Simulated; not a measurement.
# Cl on Pt(111): change of the work function

Aim: the work function of Pt(111) at several coverages of Cl (top site), and the dipole that each adsorbate carries.

Calculated with an electronic-structure code; plane-wave DFT, PBEsol, built-in PAW, in the first sound run; inputs show where later runs differ.

## (1) The structure

The cell holds 4 atoms: 4 Pt. Cell: a = 2.772 Å, b = 2.772 Å, c = 24.790 Å, α = 90.0°, β = 90.0°, γ = 60.0°. Vacuum lies along c.

As a file:

```cif
data_structure
_symmetry_space_group_name_H-M 'P 1'
_symmetry_Int_Tables_number 1
_cell_length_a 2.7719
_cell_length_b 2.7719
_cell_length_c 24.7896
_cell_angle_alpha 90.000
_cell_angle_beta 90.000
_cell_angle_gamma 60.000
_cell_volume 164.95
loop_
_atom_site_label
_atom_site_type_symbol
_atom_site_fract_x
_atom_site_fract_y
_atom_site_fract_z
_atom_site_occupancy
Pt1 Pt 0.00000 0.00000 0.36305 1
Pt2 Pt 0.33333 0.33333 0.45435 1
Pt3 Pt 0.66667 0.66667 0.54565 1
Pt4 Pt 0.00000 0.00000 0.63695 1
```

## (2) The clean slab

The bare slab comes first, as the zero from which every change is counted. The two lowest layers are held at bulk places and the upper ones relax. The dipole correction removes the false field that a one-sided slab makes across the periodic vacuum, so each face gets a flat vacuum level of its own.

Contents of input.yaml:

```yaml
crystal:
  lattice:
    - [2.7718585823, 0.0, 0.0]
    - [1.3859292911, 2.4004999479, 0.0]
    - [0.0, 0.0, 24.7896391657]
  atoms:
    - { symbol: Pt, position: [0.0, 0.0, 0.3630549013] }
    - { symbol: Pt, position: [0.3333333333, 0.3333333333, 0.4543516338] }
    - { symbol: Pt, position: [0.6666666667, 0.6666666667, 0.5456483662] }
    - { symbol: Pt, position: [0.0, 0.0, 0.6369450987] }
kpoints:
  mp_grid: { grid: [12, 12, 1] }
hamiltonian:
  xc: pbesol
scf:
  occupations: { method: fermi_dirac, width: 0.1 }
  convergence: { dr2_threshold: 1.0e-08 }
efield:
  axis: 3
  dipole_correction: true
  ramp_position: 0.97
  ramp_width: 0.06
relax:
  f_tol: 0.02
  max_steps: 60
  constraints: [{ sites: [0, 1] }]
output:
  write_potential: true
  write_density: true
  volumetric_format: npy
```

The run is started by

```console
> dft run input.yaml --threads 4 --pin off --max-ram 12288MiB --backend cpu --events-out ev --progress --plain --runs-dir out
```

Numbers of over 12 decimals in the logs are rounded to 6 here.

The program printed:

```text
Engine: dft, x86_64-unknown-linux-gnu
Pseudopotentials: kind: paw
Pseudopotential: Pt, paw, valence charge 18, recommended cutoff 420 eV (normal), Pt.paw
Functional definition: PBEsol
  exchange = pbesol_x
  correlation = pbesol_c
Crystal: 4 atoms, lattice volume = 164.946 Å³
Basis set: ecut = 420 eV, 3263 PW (Γ), exchange–correlation on 40×40×360 points (8 copies of the dense FFT grid, shifted against one another)
Bands: 44, of which v1, the nominal top of the filled ones, is band 36 counted from 1 (35 counted from 0)
Symmetry: 6 space group operations
k-points: 19 of 144 (time reversal used)
Non-local potential: Pt, projectors of the file, l = 0: 3, l = 1: 2, l = 2: 2, l = 3: 1
PAW form: soft (Blöchl's): semilocal exchange-correlation on the pseudo side does not see the compensation charge
PAW frozen core: Pt, regenerated for the run's functional, and the local potential with it (the file was generated under x = pbe(κ = 0.804, μ = 0.219515), c = pbe(β = 0.066725))
PAW one-centre angular grid: Pt, 590 points (default); XC on 64 Gauss nodes
Initial density: superposition of atomic densities (neutral atoms: chi_scale 0, normalization atom), corrected by the library's trained network
Initial wavefunctions: pseudopotential atomic-orbital guess
Functional: x = pbesol(κ = 0.804, μ = 0.123457), c = pbesol(β = 0.046)
SCF iter   1: F=—  HF=-49533.913841 eV  |F-HF|=—  |Δ(HF+E_count)|=         —  Δρ=6.68e-3  dr2=3.03e-1  ethr=1.77e-3  p=0.000 e·Å  D=2.45e-13 V/Å  ΔV_dip=-0.00 eV  dr2_dipole=4.86e-7  V_vac-E_F(+/−)=5.33/5.33 eV  ⟨swp⟩=8.9  Hψ=3898  notcnv=0  defer=3
efield: sawtooth ramp at fractional position 0.9700 (set: `efield.ramp_position`, or a place that a band, a saddle search or an elastic batch's reference lends), width 0.0600; the density the first Hamiltonian is built on has a dipole p = 0.000 e·Å; the dipole correction subtracts the counter field D = 2.45e-13 V/Å, which shifts the + side's vacuum level by -0.00 eV against the − side's; the planar-averaged density in the ramp window peaks in size at 7.4e-6 e/Å³
preconditioner: auto → LDOS  [metal: Δε(μ)=0.015 eV  Ē_g=7.789 eV  σ=0.100 eV  W_gap=0.04  n_scr=18 (ndim 8)  ℏωp=18.3 eV  f_vac=0.582  D(μ)=6.46/eV (n_scr^D=38)  β→1.0]
SCF iter   2: F=—  HF=-49533.906558 eV  |F-HF|=—  |Δ(HF+E_count)|=   7.28e-3  Δρ=4.19e-3  dr2=4.10e-2  ethr=4.21e-4  p=-0.000 e·Å  D=-4.42e-6 V/Å  ΔV_dip=0.00 eV  dr2_dipole=2.05e-7  V_vac-E_F(+/−)=5.86/5.86 eV  ⟨swp⟩=3.5  Hψ=1489  notcnv=0  defer=17
SCF iter   3: F=—  HF=-49533.902759 eV  |F-HF|=—  |Δ(HF+E_count)|=   3.80e-3  Δρ=2.01e-3  dr2=2.64e-2  ethr=5.70e-5  p=0.000 e·Å  D=6.91e-6 V/Å  ΔV_dip=-0.00 eV  dr2_dipole=2.16e-8  V_vac-E_F(+/−)=5.72/5.72 eV  ⟨swp⟩=2.4  Hψ=1492  notcnv=0  defer=17
SCF iter   4: F=—  HF=-49533.900430 eV  |F-HF|=—  |Δ(HF+E_count)|=   2.33e-3  Δρ=5.55e-4  dr2=7.73e-4  ethr=3.66e-5  p=-0.000 e·Å  D=-5.14e-6 V/Å  ΔV_dip=0.00 eV  dr2_dipole=1.46e-9  V_vac-E_F(+/−)=5.82/5.82 eV  ⟨swp⟩=2.1  Hψ=1120  notcnv=0  defer=17
SCF iter   5: F=—  HF=-49533.900394 eV  |F-HF|=—  |Δ(HF+E_count)|=   3.59e-5  Δρ=2.32e-4  dr2=2.15e-4  ethr=1.07e-6  p=-0.000 e·Å  D=-6.38e-8 V/Å  ΔV_dip=0.00 eV  dr2_dipole=6.58e-11  V_vac-E_F(+/−)=5.80/5.80 eV  ⟨swp⟩=2.8  Hψ=1494  notcnv=0  defer=17
SCF iter   6: F=—  HF=-49533.900391 eV  |F-HF|=—  |Δ(HF+E_count)|=   3.44e-6  Δρ=4.16e-5  dr2=4.58e-6  ethr=2.99e-7  p=-0.000 e·Å  D=-1.01e-6 V/Å  ΔV_dip=0.00 eV  dr2_dipole=3.28e-10  V_vac-E_F(+/−)=5.79/5.79 eV  ⟨swp⟩=2.0  Hψ=1186  notcnv=0  defer=17
SCF iter   7: F=—  HF=-49533.900397 eV  |F-HF|=—  |Δ(HF+E_count)|=   6.36e-6  Δρ=1.90e-5  dr2=3.80e-7  ethr=6.37e-9  p=-0.000 e·Å  D=-6.79e-7 V/Å  ΔV_dip=0.00 eV  dr2_dipole=1.44e-10  V_vac-E_F(+/−)=5.79/5.79 eV  ⟨swp⟩=3.3  Hψ=1624  notcnv=0  defer=15
SCF iter   8: F=—  HF=-49533.900398 eV  |F-HF|=—  |Δ(HF+E_count)|=   8.65e-7  Δρ=6.16e-6  dr2=2.58e-8  ethr=5.27e-10  p=-0.000 e·Å  D=-2.39e-7 V/Å  ΔV_dip=0.00 eV  dr2_dipole=2.40e-11  V_vac-E_F(+/−)=5.79/5.79 eV  ⟨swp⟩=2.2  Hψ=1277  notcnv=0  defer=13
SCF iter   9: F=-49533.900398 eV  HF=-49533.900398 eV  |F-HF|=2.40e-8  |Δ(HF+E_count)|=   2.33e-7  Δρ=1.22e-6  dr2=1.20e-9  ethr=1.39e-11  p=-0.000 e·Å  D=-1.48e-7 V/Å  ΔV_dip=0.00 eV  dr2_dipole=1.50e-12  V_vac-E_F(+/−)=5.79/5.79 eV  ⟨swp⟩=10.6  Hψ=6029  notcnv=0
SCF 1 converged in 9 iterations: F = -49533.900398 eV  dr2 = 1.20e-9
  greatest PAW one-centre occupation: 1.000 electrons in one spin orbital (limit 2), on the Pt atom at site 2 (counted from 0), in its partial waves of l = 0
relax step   1: F+E_penalty+E_count = -49533.90039805 eV  Δ(F+E_penalty+E_count) = +0.000e0 eV  max|allowed force component| = 2.115e-1 eV/Å  Δτ_max = 0.0000 Å  (9 SCF iters, accepted)
Initial density: handed on by an earlier stage of this run
Initial wavefunctions: those handed on with the density
iter 1 solved again at ethr=1.84e-5 eV; its pass at ethr=3.10e-3 eV (dr2=1.33e-2 eV) is discarded
SCF iter   1: F=—  HF=-49533.902801 eV  |F-HF|=—  |Δ(HF+E_count)|=         —  Δρ=3.89e-3  dr2=1.25e-2  ethr=1.84e-5  p=-0.000 e·Å  D=-2.14e-7 V/Å  ΔV_dip=0.00 eV  dr2_dipole=5.78e-5  V_vac-E_F(+/−)=5.77/5.77 eV  ⟨swp⟩=2.1  Hψ=3089  notcnv=0  defer=18
efield: sawtooth ramp at fractional position 0.9700 (set: `efield.ramp_position`, or a place that a band, a saddle search or an elastic batch's reference lends), width 0.0600; the density the first Hamiltonian is built on has a dipole p = -0.000 e·Å; the dipole correction subtracts the counter field D = -2.14e-7 V/Å, which shifts the + side's vacuum level by +0.00 eV against the − side's; the planar-averaged density in the ramp window peaks in size at 4.1e-7 e/Å³
preconditioner: auto → LDOS  [metal: Δε(μ)=0.013 eV  Ē_g=7.893 eV  σ=0.100 eV  W_gap=0.03  n_scr=18 (ndim 8)  ℏωp=18.3 eV  f_vac=0.584  D(μ)=6.54/eV (n_scr^D=50)  β→1.0]
SCF iter   2: F=—  HF=-49533.901963 eV  |F-HF|=—  |Δ(HF+E_count)|=   8.38e-4  Δρ=1.73e-3  dr2=1.09e-2  ethr=1.74e-5  p=-0.003 e·Å  D=-2.92e-3 V/Å  ΔV_dip=0.07 eV  dr2_dipole=2.32e-3  V_vac-E_F(+/−)=5.84/5.77 eV  ⟨swp⟩=2.0  Hψ=1409  notcnv=0  defer=18
SCF iter   3: F=—  HF=-49533.899699 eV  |F-HF|=—  |Δ(HF+E_count)|=   2.26e-3  Δρ=3.83e-4  dr2=6.29e-4  ethr=1.51e-5  p=0.000 e·Å  D=1.93e-4 V/Å  ΔV_dip=-0.00 eV  dr2_dipole=2.98e-7  V_vac-E_F(+/−)=5.77/5.77 eV  ⟨swp⟩=2.0  Hψ=1301  notcnv=0  defer=18
SCF iter   4: F=—  HF=-49533.899636 eV  |F-HF|=—  |Δ(HF+E_count)|=   6.30e-5  Δρ=1.35e-4  dr2=4.14e-5  ethr=8.74e-7  p=-0.000 e·Å  D=-2.18e-4 V/Å  ΔV_dip=0.01 eV  dr2_dipole=1.59e-7  V_vac-E_F(+/−)=5.78/5.78 eV  ⟨swp⟩=2.6  Hψ=1510  notcnv=0  defer=18
SCF iter   5: F=—  HF=-49533.899627 eV  |F-HF|=—  |Δ(HF+E_count)|=   8.89e-6  Δρ=4.56e-5  dr2=2.21e-5  ethr=5.75e-8  p=-0.000 e·Å  D=-1.73e-4 V/Å  ΔV_dip=0.00 eV  dr2_dipole=1.73e-8  V_vac-E_F(+/−)=5.78/5.77 eV  ⟨swp⟩=2.3  Hψ=1308  notcnv=0  defer=18
SCF iter   6: F=—  HF=-49533.899628 eV  |F-HF|=—  |Δ(HF+E_count)|=   4.62e-7  Δρ=2.60e-5  dr2=1.05e-5  ethr=3.06e-8  p=-0.000 e·Å  D=-1.79e-4 V/Å  ΔV_dip=0.00 eV  dr2_dipole=1.02e-7  V_vac-E_F(+/−)=5.78/5.77 eV  ⟨swp⟩=1.3  Hψ=887  notcnv=0  defer=18
SCF iter   7: F=—  HF=-49533.899639 eV  |F-HF|=—  |Δ(HF+E_count)|=   1.08e-5  Δρ=1.20e-5  dr2=1.54e-6  ethr=1.46e-8  p=-0.000 e·Å  D=-1.83e-4 V/Å  ΔV_dip=0.00 eV  dr2_dipole=9.94e-8  V_vac-E_F(+/−)=5.78/5.78 eV  ⟨swp⟩=1.6  Hψ=897  notcnv=0  defer=18
SCF iter   8: F=—  HF=-49533.899633 eV  |F-HF|=—  |Δ(HF+E_count)|=   5.71e-6  Δρ=3.93e-6  dr2=1.04e-7  ethr=2.15e-9  p=-0.000 e·Å  D=-2.06e-4 V/Å  ΔV_dip=0.01 eV  dr2_dipole=1.94e-9  V_vac-E_F(+/−)=5.78/5.77 eV  ⟨swp⟩=1.7  Hψ=1027  notcnv=0  defer=18
SCF iter   9: F=-49533.899633 eV  HF=-49533.899633 eV  |F-HF|=9.45e-9  |Δ(HF+E_count)|=   1.95e-8  Δρ=1.51e-6  dr2=4.01e-9  ethr=1.39e-11  p=-0.000 e·Å  D=-2.06e-4 V/Å  ΔV_dip=0.01 eV  dr2_dipole=8.04e-10  V_vac-E_F(+/−)=5.78/5.77 eV  ⟨swp⟩=8.8  Hψ=6477  notcnv=0
SCF 2 converged in 9 iterations: F = -49533.899633 eV  dr2 = 4.01e-9
  greatest PAW one-centre occupation: 1.000 electrons in one spin orbital (limit 2), on the Pt atom at site 1 (counted from 0), in its partial waves of l = 0
relax step   2: F+E_penalty+E_count = -49533.89963300 eV  Δ(F+E_penalty+E_count) = +7.650e-4 eV  max|allowed force component| = 2.685e-1 eV/Å  Δτ_max = 0.0538 Å  (9 SCF iters, rejected (line search))
SCF iter   1: F=—  HF=-49533.903561 eV  |F-HF|=—  |Δ(HF+E_count)|=         —  Δρ=1.96e-3  dr2=3.03e-3  ethr=4.42e-5  p=-0.000 e·Å  D=-2.06e-4 V/Å  ΔV_dip=0.01 eV  dr2_dipole=9.89e-5  V_vac-E_F(+/−)=5.79/5.78 eV  ⟨swp⟩=3.3  Hψ=1943  notcnv=0  defer=18
efield: sawtooth ramp at fractional position 0.9700 (set: `efield.ramp_position`, or a place that a band, a saddle search or an elastic batch's reference lends), width 0.0600; the density the first Hamiltonian is built on has a dipole p = -0.000 e·Å; the dipole correction subtracts the counter field D = -2.06e-4 V/Å, which shifts the + side's vacuum level by +0.01 eV against the − side's; the planar-averaged density in the ramp window peaks in size at 3.1e-7 e/Å³
preconditioner: auto → LDOS  [metal: Δε(μ)=0.013 eV  Ē_g=7.879 eV  σ=0.100 eV  W_gap=0.03  n_scr=18 (ndim 8)  ℏωp=18.3 eV  f_vac=0.584  D(μ)=6.58/eV (n_scr^D=50)  β→1.0]
SCF iter   2: F=—  HF=-49533.903414 eV  |F-HF|=—  |Δ(HF+E_count)|=   1.47e-4  Δρ=9.07e-4  dr2=2.90e-3  ethr=4.21e-6  p=0.001 e·Å  D=1.37e-3 V/Å  ΔV_dip=-0.03 eV  dr2_dipole=6.45e-4  V_vac-E_F(+/−)=5.75/5.79 eV  ⟨swp⟩=2.6  Hψ=1758  notcnv=0  defer=18
SCF iter   3: F=—  HF=-49533.902838 eV  |F-HF|=—  |Δ(HF+E_count)|=   5.76e-4  Δρ=2.25e-4  dr2=2.53e-4  ethr=4.03e-6  p=-0.000 e·Å  D=-4.62e-4 V/Å  ΔV_dip=0.01 eV  dr2_dipole=1.42e-5  V_vac-E_F(+/−)=5.80/5.78 eV  ⟨swp⟩=2.1  Hψ=1285  notcnv=0  defer=18
SCF iter   4: F=—  HF=-49533.902808 eV  |F-HF|=—  |Δ(HF+E_count)|=   2.94e-5  Δρ=7.32e-5  dr2=1.34e-5  ethr=3.51e-7  p=-0.000 e·Å  D=-9.09e-5 V/Å  ΔV_dip=0.00 eV  dr2_dipole=3.69e-7  V_vac-E_F(+/−)=5.79/5.78 eV  ⟨swp⟩=3.2  Hψ=1455  notcnv=0  defer=18
SCF iter   5: F=—  HF=-49533.902795 eV  |F-HF|=—  |Δ(HF+E_count)|=   1.37e-5  Δρ=2.44e-5  dr2=5.37e-6  ethr=1.86e-8  p=-0.000 e·Å  D=-9.36e-5 V/Å  ΔV_dip=0.00 eV  dr2_dipole=1.95e-8  V_vac-E_F(+/−)=5.79/5.78 eV  ⟨swp⟩=2.4  Hψ=1343  notcnv=0  defer=18
SCF iter   6: F=—  HF=-49533.902792 eV  |F-HF|=—  |Δ(HF+E_count)|=   2.36e-6  Δρ=1.29e-5  dr2=2.46e-6  ethr=7.45e-9  p=-0.000 e·Å  D=-9.68e-5 V/Å  ΔV_dip=0.00 eV  dr2_dipole=1.16e-7  V_vac-E_F(+/−)=5.79/5.78 eV  ⟨swp⟩=1.9  Hψ=1042  notcnv=0  defer=18
SCF iter   7: F=—  HF=-49533.902792 eV  |F-HF|=—  |Δ(HF+E_count)|=   3.46e-9  Δρ=6.18e-6  dr2=2.94e-7  ethr=3.42e-9  p=-0.000 e·Å  D=-9.46e-5 V/Å  ΔV_dip=0.00 eV  dr2_dipole=3.93e-8  V_vac-E_F(+/−)=5.79/5.78 eV  ⟨swp⟩=1.2  Hψ=832  notcnv=0  defer=18
SCF iter   8: F=—  HF=-49533.902792 eV  |F-HF|=—  |Δ(HF+E_count)|=   7.80e-9  Δρ=2.02e-6  dr2=1.24e-8  ethr=4.08e-10  p=-0.000 e·Å  D=-8.00e-5 V/Å  ΔV_dip=0.00 eV  dr2_dipole=1.55e-11  V_vac-E_F(+/−)=5.79/5.78 eV  ⟨swp⟩=2.3  Hψ=1179  notcnv=0  defer=18
SCF iter   9: F=-49533.902792 eV  HF=-49533.902792 eV  |F-HF|=4.79e-9  |Δ(HF+E_count)|=   9.81e-9  Δρ=7.91e-7  dr2=2.97e-9  ethr=1.39e-11  p=-0.000 e·Å  D=-7.96e-5 V/Å  ΔV_dip=0.00 eV  dr2_dipole=6.84e-10  V_vac-E_F(+/−)=5.79/5.78 eV  ⟨swp⟩=9.9  Hψ=5717  notcnv=0
SCF 3 converged in 9 iterations: F = -49533.902792 eV  dr2 = 2.97e-9
relax step   3: F+E_penalty+E_count = -49533.90279218 eV  Δ(F+E_penalty+E_count) = -2.394e-3 eV  max|allowed force component| = 5.789e-3 eV/Å  Δτ_max = 0.0262 Å  (9 SCF iters, accepted)
NSCF: frozen V_eff on 19 k-points
the band table was solved once a step of the walk had ended and its energy, with any forces and stress, was formed, with the checks that follow a solve (4664 applications of the Hamiltonian). They found nothing against the state; the energy, forces and stress were not computed again (output.eigenvalues in the input reference)
WARN: The output density's exchange-correlation potential varies sharply where the density is thin. Do not read a vacuum level from v_tot or v_xc, or from such a field of the output density. On a cell that repeats whose density bears no net charge and no dipole along the vacuum's axis use v_es (v_loc + v_h of the components); under efield.dipole_correction with no amplitude use v_es + v_field, which holds any externa [...]
SCF converged after 9 iterations
Free energy (F): -49533.902792 eV
Harris-Foulkes:  -49533.902792 eV  (|F-HF|=4.79e-9)
Internal energy: -49533.688247 eV  (E = F + TS)
E sigma→0 (E₀):  -49533.795520 eV
Entropy (-TS):   -0.214545 eV (-53.636 meV/atom)
Fermi energy:    4.792241 eV
Dipole field:    D = -0.000118 V/Å  (p = -0.000108 e·Å, saw-weighted, corrected)
Work function:   Φ+ = 5.7864 eV   Φ− = 5.7835 eV
Levels:          The Fermi level and band energies are counted from a zero that moves with the ramp; work functions are not
--- Per-component energies (eV) ---
  E_band       = -1834.195154
  E_kinetic    = 2547.289881
  E_local      = -126643.172645  (includes V_loc(G=0)·N_el)
  E_nonlocal   = 812.877985
  E_hartree    = 61909.361728
  E_xc         = -1038.253698
  E_vxc        = -1205.442878  (∫ρ·V_xc dr)
  E_paw        = -37265.509040  (= ΣΔE_a)
  E_vpaw       = -1164.468523  (= ΣTr[D̂ρ^β])
  E_aug_tail   = 0.000759  (compensation charges beyond the density's cutoff)
  E_efield     = 0.000000  (sawtooth field / dipole correction)
  E_vefield    = -0.000101  (∫n·V_field dr)
  E_ewald      = 50142.568859
  E_core_change = 1.147925  (= ΣΔE_core)
  E_smearing   = -0.214545  (= −TS)
  E_closure    = 0.000000  (closes the sum)
  Σ components = -49533.902792   (vs F -49533.902792, Δ=0.00e0)
--- Forces (eV/Å), atoms counted from 1 ---
  atom   1  Pt     0.00000000    -0.00000000    -0.03210077
  atom   2  Pt     0.00000000     0.00000000     0.02868609
  atom   3  Pt    -0.00000000    -0.00000000     0.00578917
  atom   4  Pt    -0.00000000     0.00000000    -0.00236313
  max |Σ_I F_I| component: 1.14e-5 eV/Å
--- Band table (eV; the first three rows and the last of 19) ---
  k-point 0: bands = [... 32 lower, 3.1733, 3.5266, 3.5266, 4.2798, 4.2798, 4.3236, 4.7845, 4.7845, ... 4 higher]
  k-point 1: bands = [... 32 lower, 3.0485, 3.3951, 3.5560, 3.6760, 4.1155, 4.2753, 4.7977, 5.2889, ... 4 higher]
  k-point 2: bands = [... 32 lower, 2.8812, 2.9635, 3.3280, 3.5625, 4.2609, 4.4937, 4.8286, 6.2917, ... 4 higher]
  k-point 18: bands = [... 32 lower, 4.1049, 4.4914, 4.5082, 4.5090, 9.6094, 9.6838, 9.6841, 10.4675, ... 4 higher]
--- Relaxed structure (3 steps of the walk, 2 accepted, 0 SCFs on fresh bases) ---
  F+E_penalty+E_count = -49533.90279218 eV   max|allowed force component| = 5.789e-3 eV/Å
  atoms:
    - { symbol: Pt, position: [0.0, 0.0, 0.363055] }
    - { symbol: Pt, position: [0.333333, 0.333333, 0.454352] }
    - { symbol: Pt, position: [0.666667, 0.666667, 0.544591] }
    - { symbol: Pt, position: [-3.2707624313093307e-19, 1.6353812156546583e-19, 0.636089] }
```

Run time: 17 s. Hardware: 4 threads of Intel Xeon Platinum 8259CL at 2.50GHz (Skylake/Cascade Lake), shared host; peak memory 0.58 GiB; 59 s of CPU time.

The steps of the relaxation:

| step | energy less that of the first step (eV) | largest force component (eV/Å) |
| --- | --- | --- |
| 1 | 0.0000 | 0.2115 |
| 2 | 0.0008 | 0.2685 |
| 3 | -0.0024 | 0.0058 |

Relaxation step 2 was tried and not accepted.

The run keeps the 6 symmetry operations that it works with, so distortions that break them were not tested.

The atoms that moved most (Å):

| atom | dx | dy | dz | length |
| --- | --- | --- | --- | --- |
| Pt3 | 0.000 | 0.000 | -0.026 | 0.026 |
| Pt4 | 0.000 | 0.000 | -0.021 | 0.021 |

The relaxed structure:

```cif
data_structure
_symmetry_space_group_name_H-M 'P 1'
_symmetry_Int_Tables_number 1
_cell_length_a 2.7719
_cell_length_b 2.7719
_cell_length_c 24.7896
_cell_angle_alpha 90.000
_cell_angle_beta 90.000
_cell_angle_gamma 60.000
_cell_volume 164.95
loop_
_atom_site_label
_atom_site_type_symbol
_atom_site_fract_x
_atom_site_fract_y
_atom_site_fract_z
_atom_site_occupancy
Pt1 Pt 0.00000 0.00000 0.36305 1
Pt2 Pt 0.33333 0.33333 0.45435 1
Pt3 Pt 0.66667 0.66667 0.54459 1
Pt4 Pt 0.00000 0.00000 0.63609 1
```

Numbers from this step:

```yaml
energy_at_zero_smearing: -49533.7955 eV
work_function_upper_face: 5.786 eV
dipole_along_the_normal: -1.08e-4 e·Å
```

Running mean over 2.263 Å of the planar mean; the ramp of the sawtooth is left out. Table of electron's electrostatic potential energy less the Fermi level by z:

z (Å), electron's electrostatic potential energy less the Fermi level (eV) and a bar from the least value:
```
      3.5        5.8 ##############################
      4.0        5.8 ##############################
      4.5        5.8 ##############################
      5.0        5.8 ##############################
      5.5        5.8 ##############################
      6.0        5.7 ##############################
      6.5        5.5 ##############################
      7.0        4.7 ############################
      7.5        1.3 #######################
      8.0       -4.9 #############
      8.5       -9.9 ####
      9.0      -11.5 ##
      9.5      -11.9 #
     10.0      -12.0 #
     10.5      -12.0 #
     11.0      -12.1 #
     11.5      -12.3 
     12.0      -12.5 
     12.5      -12.5 
     13.0      -12.4 
     13.5      -12.2 #
     14.0      -12.1 #
     14.5      -12.0 #
     15.0      -11.9 #
     15.5      -11.7 #
     16.0      -11.1 ##
     16.5       -8.0 #######
     17.0       -1.9 #################
     17.5        3.4 ##########################
     18.0        5.3 #############################
     18.5        5.7 ##############################
     19.0        5.8 ##############################
     19.5        5.8 ##############################
     20.0        5.8 ##############################
     20.5        5.8 ##############################
     21.0        5.8 ##############################
     21.5        5.8 ##############################
```

The relaxation took 3 steps and lowered the energy by 0.0024 eV; the largest force on the free atoms ends at 0.0058 eV/Å.

The work function of the upper face is 5.79 eV.

(Continued in part 2 of 5.)

[Logs are printed without paths, hosts, clocks, repeated set-up lines and the standing remarks that a program may print on its own settings, such as how far it seeks lower states.]

[Hosts, paths, dates, database ids (printed as entryN), source tags and the programs' standing remarks are cut or masked in the printed files.]

[Maps of the electrostatic potential energy from the program leave out the sawtooth potential of an applied field or a dipole correction, so their vacuum need not be flat; planar profiles and work functions include it.]
